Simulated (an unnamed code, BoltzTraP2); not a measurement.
# Carriers in MgPbSe2 (invented, CuAu-ordered zincblende type), part 2 of 3

How do electrons and holes move in MgPbSe2 (invented, CuAu-ordered zincblende type)? Find the band edges, their curvature and the transport coefficients against doping.

unnamed code; DFT LDA, scalar-relativistic, plane waves, PAW.

So far, gap on the ground-state mesh (eV): step 3 (rough relaxation) 0.601; step 4 (relaxing the structure) 0.629; step 5 (tight relaxation) 0.630. The relaxed cell has a = 4.379, c = 6.466 Å (conventional setting).

### 6. Bands over the whole zone

Transport needs the bands over the whole zone. They are solved at fixed density on 14×14×10 points, with empty bands.

Input file input.yaml:

```yaml
crystal:
  lattice:
    - [4.3792795128, 0.0, 0.0]
    - [0.0, 4.3792795128, 0.0]
    - [0.0, 0.0, 6.4659634646]
  atoms:
    - { symbol: Mg, position: [0.0, 0.0, 0.0] }
    - { symbol: Pb, position: [0.5, 0.5, 0.5] }
    - { symbol: Se, position: [0.0, 0.5, 0.2071273367] }
    - { symbol: Se, position: [0.5, 0.0, 0.7928726633] }
kpoints:
  mp_grid: { grid: [6, 6, 4] }
  band_path:
    path:
      - [[0.0, 0.0, 0.0], [0.0, 0.5, 0.0], [0.5, 0.5, 0.0], [0.0, 0.0, 0.0], [0.0, 0.0, 0.5], [0.0, 0.5, 0.5], [0.5, 0.5, 0.5], [0.0, 0.0, 0.5]]
      - [[0.0, 0.5, 0.0], [0.0, 0.5, 0.5]]
      - [[0.5, 0.5, 0.0], [0.5, 0.5, 0.5]]
    npoints: 8
hamiltonian:
  xc: lda
scf:
  occupations: { method: gaussian, width: 0.01 }
  n_extra_bands: 10
output:
  eigenvalues: true
  boltztrap: { nscf_kmesh: [14, 14, 10] }
checkpoint:
  read: start.run
  write: ck
  compress: false
  write_wavefunctions: false
  write_every: 100000
```

Launch:

```bash
dft run input.yaml --threads 2 --pin off --max-ram 5120MiB --backend cpu --events-out ev --progress --plain --runs-dir out
```

Numbers of over 12 decimals in the logs are rounded to 6 here.

What it wrote:

```text
[...]
Crystal: 4 atoms, lattice volume = 124.005 Å³
Basis set: ecut = 420 eV, 2429 PW (Γ)
Bands: 38, of which v1, the nominal top of the filled ones, is band 28 counted from 1 (27 counted from 0)
Symmetry: 8 space group operations
[...]
k-points: 30 of 144 (time reversal used)
[...]
SCF iter   2: F=-24273.201896 eV  HF=-24273.201896 eV  |F-HF|=4.37e-11  |Δ(HF+E_count)|=   2.35e-8  Δρ=2.09e-7  dr2=5.40e-11  ethr=1.00e-12  ⟨swp⟩=6.8  Hψ=4426  notcnv=0
SCF 1 converged in 2 iterations: F = -24273.201896 eV  dr2 = 5.40e-11
[...]
NSCF: frozen V_eff on 75 k-points
[...]
SCF converged after 2 iterations
Free energy (F): -24273.201896 eV
[...]
Internal energy: -24273.201896 eV  (E = F + TS)
E sigma→0 (E₀):  -24273.201896 eV
Fermi energy:    6.251776 eV
[...]
--- Band table (eV; the first three rows and the last of 30) ---
  k-point 0: bands = [... 24 lower, 3.6685, 3.7240, 4.3361, 4.3361, 7.3498, 7.9622, 8.6641, 8.6641, ... 6 higher]
  k-point 1: bands = [... 24 lower, 3.1557, 4.0877, 4.0877, 4.7314, 7.2014, 8.2307, 8.9423, 8.9423, ... 6 higher]
  k-point 2: bands = [... 24 lower, 3.4586, 3.6898, 3.6898, 5.4076, 6.8057, 8.6799, 8.9699, 9.2453, ... 6 higher]
  k-point 29: bands = [... 24 lower, 2.5509, 2.5509, 2.8720, 5.9368, 8.1151, 8.1151, 9.8510, 9.9398, ... 6 higher]
```

It took 36 s on 2 threads of Intel Xeon Platinum 8259CL at 2.50GHz (Skylake/Cascade Lake), shared host; peak memory 0.77 GiB.

Electronic bands along the path, in eV, zero at the Fermi level of the run; v1 is the highest filled band, c1 the lowest empty one:

| point | v4 | v3 | v2 | v1 | c1 | c2 | c3 | c4 |
| --- | --- | --- | --- | --- | --- | --- | --- | --- |
| Γ | -2.58 | -2.53 | -1.92 | -1.92 | 1.10 | 1.71 | 2.41 | 2.41 |
| halfway | -3.00 | -2.87 | -2.03 | -1.03 | 1.31 | 2.00 | 2.62 | 3.12 |
| X | -3.71 | -2.52 | -2.38 | -0.60 | 1.83 | 2.25 | 2.84 | 2.88 |
| halfway | -3.57 | -3.16 | -3.03 | -0.99 | 1.03 | 1.24 | 3.72 | 3.89 |
| M | -3.43 | -3.43 | -3.11 | -1.76 | 0.32 | 0.32 | 3.00 | 5.09 |
| halfway | -3.70 | -2.86 | -2.71 | -0.85 | 1.00 | 2.00 | 3.18 | 4.28 |
| Γ | -2.58 | -2.53 | -1.92 | -1.92 | 1.10 | 1.71 | 2.41 | 2.41 |
| halfway | -3.10 | -2.16 | -2.16 | -1.52 | 0.95 | 1.98 | 2.69 | 2.69 |
| Z | -2.79 | -2.56 | -2.56 | -0.84 | 0.55 | 2.43 | 2.72 | 2.99 |
| halfway | -2.88 | -2.66 | -2.45 | -1.26 | 1.37 | 2.22 | 2.73 | 3.01 |
| R | -2.60 | -2.52 | -2.33 | -2.16 | 0.81 | 2.43 | 3.08 | 3.31 |
| halfway | -3.48 | -3.04 | -2.75 | -0.89 | 1.45 | 1.76 | 3.62 | 4.01 |
| A | -3.70 | -3.70 | -3.38 | -0.32 | 1.86 | 1.86 | 3.60 | 3.69 |
| halfway | -3.62 | -2.83 | -2.38 | -0.94 | 1.42 | 2.30 | 2.95 | 4.33 |
| Z | -2.79 | -2.56 | -2.56 | -0.84 | 0.55 | 2.43 | 2.72 | 2.99 |
| jump to X | -3.71 | -2.52 | -2.38 | -0.60 | 1.83 | 2.25 | 2.84 | 2.88 |
| halfway | -3.09 | -2.52 | -2.35 | -1.26 | 1.31 | 2.64 | 2.68 | 3.05 |
| R | -2.60 | -2.52 | -2.33 | -2.16 | 0.81 | 2.43 | 3.08 | 3.31 |
| jump to M | -3.43 | -3.43 | -3.11 | -1.76 | 0.32 | 0.32 | 3.00 | 5.09 |
| halfway | -3.57 | -3.57 | -3.24 | -1.02 | 0.92 | 0.92 | 3.51 | 4.35 |
| A | -3.70 | -3.70 | -3.38 | -0.32 | 1.86 | 1.86 | 3.60 | 3.69 |

The path shows an indirect gap of 0.63 eV (valence top at A, conduction bottom at M). The least direct gap is 1.40 eV.

### 7. Locating the extrema

An extremum need not lie on a mesh point. Small steps around each candidate give slope and curvature, and a Newton step moves towards the true extremum.

input.yaml, the sections that differ from step 6:

```yaml
kpoints:
  mp_grid: { grid: [6, 6, 4] }
output:
  eigenvalues: true
  eigenstates:
    kpoints:
      - [0.071428571, -0.5, 0.0]
      - [0.105292663, -0.5, 0.0]
      - [0.071428571, -0.466135909, 0.0]
      - [0.071428571, -0.5, 0.05]
      - [0.0953741, -0.476054472, 0.0]
      - [0.0953741, -0.523945528, 0.0]
      - [0.0953741, -0.5, 0.035355339]
      - [0.0953741, -0.5, -0.035355339]
      - [0.071428571, -0.476054472, 0.035355339]
      - [0.071428571, -0.476054472, -0.035355339]
      - [0.03756448, -0.5, 0.0]
      - [0.071428571, -0.533864091, 0.0]
      - [0.071428571, -0.5, -0.05]
      - [0.047483043, -0.523945528, 0.0]
      - [0.047483043, -0.476054472, 0.0]
      - [0.047483043, -0.5, -0.035355339]
      - [0.047483043, -0.5, 0.035355339]
      - [0.071428571, -0.523945528, -0.035355339]
      - [0.071428571, -0.523945528, 0.035355339]
# crystal, hamiltonian, scf, checkpoint: as in step 6
```

What it wrote:

```text
[...]
Crystal: 4 atoms, lattice volume = 124.005 Å³
Basis set: ecut = 420 eV, 2429 PW (Γ)
Bands: 38, of which v1, the nominal top of the filled ones, is band 28 counted from 1 (27 counted from 0)
Symmetry: 8 space group operations
[...]
k-points: 30 of 144 (time reversal used)
[...]
SCF iter   2: F=-24273.201896 eV  HF=-24273.201896 eV  |F-HF|=4.37e-11  |Δ(HF+E_count)|=   2.35e-8  Δρ=2.09e-7  dr2=5.40e-11  ethr=1.00e-12  ⟨swp⟩=6.8  Hψ=4426  notcnv=0
SCF 1 converged in 2 iterations: F = -24273.201896 eV  dr2 = 5.40e-11
[...]
SCF converged after 2 iterations
Free energy (F): -24273.201896 eV
[...]
Internal energy: -24273.201896 eV  (E = F + TS)
E sigma→0 (E₀):  -24273.201896 eV
Fermi energy:    6.251776 eV
[...]
--- Band table (eV; the first three rows and the last of 30) ---
  k-point 0: bands = [... 24 lower, 3.6685, 3.7240, 4.3361, 4.3361, 7.3498, 7.9622, 8.6641, 8.6641, ... 6 higher]
  k-point 1: bands = [... 24 lower, 3.1557, 4.0877, 4.0877, 4.7314, 7.2014, 8.2307, 8.9423, 8.9423, ... 6 higher]
  k-point 2: bands = [... 24 lower, 3.4586, 3.6898, 3.6898, 5.4076, 6.8057, 8.6799, 8.9699, 9.2453, ... 6 higher]
  k-point 29: bands = [... 24 lower, 2.5509, 2.5509, 2.8720, 5.9368, 8.1151, 8.1151, 9.8510, 9.9398, ... 6 higher]
```

The job ended after 6.5 s (2 threads; peak memory 0.47 GiB; 12 s of CPU time).

### 8. Search between mesh points

input.yaml, the sections that differ from step 7:

```yaml
output:
  eigenvalues: true
  eigenstates:
    kpoints:
      - [0.063666314, -0.5, 0.0]
      - [0.074954344, -0.5, 0.0]
      - [0.063666314, -0.48871197, 0.0]
      - [0.063666314, -0.5, 0.016666667]
      - [0.071648156, -0.492018157, 0.0]
      - [0.071648156, -0.507981843, 0.0]
      - [0.071648156, -0.5, 0.011785113]
      - [0.071648156, -0.5, -0.011785113]
      - [0.063666314, -0.492018157, 0.011785113]
      - [0.063666314, -0.492018157, -0.011785113]
      - [0.052378283, -0.5, 0.0]
      - [0.063666314, -0.51128803, 0.0]
      - [0.063666314, -0.5, -0.016666667]
      - [0.055684471, -0.507981843, 0.0]
      - [0.055684471, -0.492018157, 0.0]
      - [0.055684471, -0.5, -0.011785113]
      - [0.055684471, -0.5, 0.011785113]
      - [0.063666314, -0.507981843, -0.011785113]
      - [0.063666314, -0.507981843, 0.011785113]
# crystal, kpoints, hamiltonian, scf, checkpoint: as in step 7
```

What it wrote:

```text
[...]
Crystal: 4 atoms, lattice volume = 124.005 Å³
Basis set: ecut = 420 eV, 2429 PW (Γ)
Bands: 38, of which v1, the nominal top of the filled ones, is band 28 counted from 1 (27 counted from 0)
Symmetry: 8 space group operations
[...]
k-points: 30 of 144 (time reversal used)
[...]
--- Band table (eV; the first three rows and the last of 30) ---
  k-point 0: bands = [... 24 lower, 3.6685, 3.7240, 4.3361, 4.3361, 7.3498, 7.9622, 8.6641, 8.6641, ... 6 higher]
  k-point 1: bands = [... 24 lower, 3.1557, 4.0877, 4.0877, 4.7314, 7.2014, 8.2307, 8.9423, 8.9423, ... 6 higher]
  k-point 2: bands = [... 24 lower, 3.4586, 3.6898, 3.6898, 5.4076, 6.8057, 8.6799, 8.9699, 9.2453, ... 6 higher]
  k-point 29: bands = [... 24 lower, 2.5509, 2.5509, 2.8720, 5.9368, 8.1151, 8.1151, 9.8510, 9.9398, ... 6 higher]
[key lines of the parts left out:]
SCF converged after 2 iterations
Free energy (F): -24273.201896 eV
Fermi energy:    6.251776 eV
```

It took 6.6 s on 2 threads; peak memory 0.46 GiB.

### 9. Effective masses

Central differences along 13 directions give the curvature at each extremum. Two step lengths are used, which the caption names.

input.yaml, the sections that differ from step 8:

```yaml
output:
  eigenvalues: true
  eigenstates:
    kpoints:
      - [-0.5, -0.5, 0.0]
      - [-0.494424128, -0.5, 0.0]
      - [-0.5, -0.494424128, 0.0]
      - [-0.5, -0.5, 0.00823272]
      - [-0.496057263, -0.496057263, 0.0]
      - [-0.496057263, -0.503942737, 0.0]
      - [-0.496057263, -0.5, 0.005821412]
      - [-0.496057263, -0.5, -0.005821412]
      [... 257 more points cut here ...]
# crystal, kpoints, hamiltonian, scf, checkpoint: as in step 8
```

What it wrote:

```text
[...]
Crystal: 4 atoms, lattice volume = 124.005 Å³
Basis set: ecut = 420 eV, 2429 PW (Γ)
Bands: 38, of which v1, the nominal top of the filled ones, is band 28 counted from 1 (27 counted from 0)
Symmetry: 8 space group operations
[...]
k-points: 30 of 144 (time reversal used)
[...]
SCF iter   2: F=-24273.201896 eV  HF=-24273.201896 eV  |F-HF|=4.37e-11  |Δ(HF+E_count)|=   2.35e-8  Δρ=2.09e-7  dr2=5.40e-11  ethr=1.00e-12  ⟨swp⟩=6.8  Hψ=4426  notcnv=0
SCF 1 converged in 2 iterations: F = -24273.201896 eV  dr2 = 5.40e-11
[...]
SCF converged after 2 iterations
Free energy (F): -24273.201896 eV
[...]
Internal energy: -24273.201896 eV  (E = F + TS)
E sigma→0 (E₀):  -24273.201896 eV
Fermi energy:    6.251776 eV
[...]
--- Band table (eV; the first three rows and the last of 30) ---
  k-point 0: bands = [... 24 lower, 3.6685, 3.7240, 4.3361, 4.3361, 7.3498, 7.9622, 8.6641, 8.6641, ... 6 higher]
  k-point 1: bands = [... 24 lower, 3.1557, 4.0877, 4.0877, 4.7314, 7.2014, 8.2307, 8.9423, 8.9423, ... 6 higher]
  k-point 2: bands = [... 24 lower, 3.4586, 3.6898, 3.6898, 5.4076, 6.8057, 8.6799, 8.9699, 9.2453, ... 6 higher]
  k-point 29: bands = [... 24 lower, 2.5509, 2.5509, 2.8720, 5.9368, 8.1151, 8.1151, 9.8510, 9.9398, ... 6 higher]
```

The job ended after 37 s (2 threads; peak memory 0.85 GiB).

Numbers from this step:

* gap: 0.63 eV
* least direct gap at the extrema: 1.398 eV

Principal masses from central differences at 0.008 and 0.03 1/Å; none where several bands meet, where no mass tensor could be fitted or where the gap at the point is too small for a parabola. Band extrema:

| band | point | k1 | k2 | k3 | valleys in the zone | degeneracy | E - E_VBM (eV) | direct gap there (eV) | m1 (m_e) | m2 (m_e) | m3 (m_e) | DOS mass of one valley (m_e) | conductivity mass (m_e) | non-parabolicity (1/eV) |
| --- | --- | --- | --- | --- | --- | --- | --- | --- | --- | --- | --- | --- | --- | --- |
| conduction | M | -0.5 | -0.5 | 0 | 1 | 2 | 0.63 | 2.078 | - | - | - | - | - | - |
| conduction | Z | 0 | 0 | -0.5 | 1 | 1 | 0.8688 | 1.398 | 0.27 | 0.27 | 0.294 | 0.278 | 0.278 | - |
| conduction | R | 0 | -0.5 | -0.5 | 2 | 1 | 1.127 | 2.972 | 0.359 | 0.446 | 0.597 | 0.457 | 0.448 | - |
| valence | A | -0.5 | -0.5 | -0.5 | 1 | 1 | 0 | 2.178 | 0.24 | 0.741 | 0.741 | 0.509 | 0.437 | - |
| valence | (0.07,-0.5,0) | 0.0652 | -0.5 | 0 | 4 | 1 | -0.2774 | 2.352 | 0.293 | 1.19 | 1.42 | 0.792 | 0.605 | - |

Cartesian directions of the cell. Directional masses, by row:

| band | point | branch from the edge | offset from the edge (eV) | m along 100 (m_e) | m along 010 (m_e) | m along 001 (m_e) | m along 110 (m_e) | m along 101 (m_e) | m along 011 (m_e) | m along 111 (m_e) |
| --- | --- | --- | --- | --- | --- | --- | --- | --- | --- | --- |
| conduction | M | 1 | 0 | 0.569 | 0.569 | 0.335 | 0.978 | 0.422 | 0.422 | 0.596 |
| conduction | M | 2 | 0 | 0.466 | 0.466 | 0.335 | 0.347 | 0.39 | 0.39 | 0.343 |
| conduction | Z | 1 | 0 | 0.27 | 0.27 | 0.294 | 0.27 | 0.282 | 0.282 | 0.278 |
| conduction | R | 1 | 0 | 0.446 | 0.597 | 0.359 | 0.51 | 0.398 | 0.449 | 0.448 |
| valence | A | 1 | 0 | 0.741 | 0.741 | 0.24 | 0.741 | 0.362 | 0.362 | 0.437 |
| valence | (0.07,-0.5,0) | 1 | 0 | 1.42 | 1.19 | 0.293 | 1.3 | 0.486 | 0.47 | 0.605 |

The refined gap is 0.630 eV, within a few meV of the value on the ground-state mesh. Spin–orbit coupling is left out, and with these heavy atoms it can move the edges and change the masses.

(Part 2 of 3 ends here.)

[Launcher and loader lines and one remark on files are left out of these logs.]

[Logs are printed without paths, hosts, clocks, repeated set-up lines and the standing remarks that a program may print on its own settings, such as how far it seeks lower states.]

[Hosts, paths, dates, database ids (printed as entryN), source tags and the programs' standing remarks are cut or masked in the printed files.]
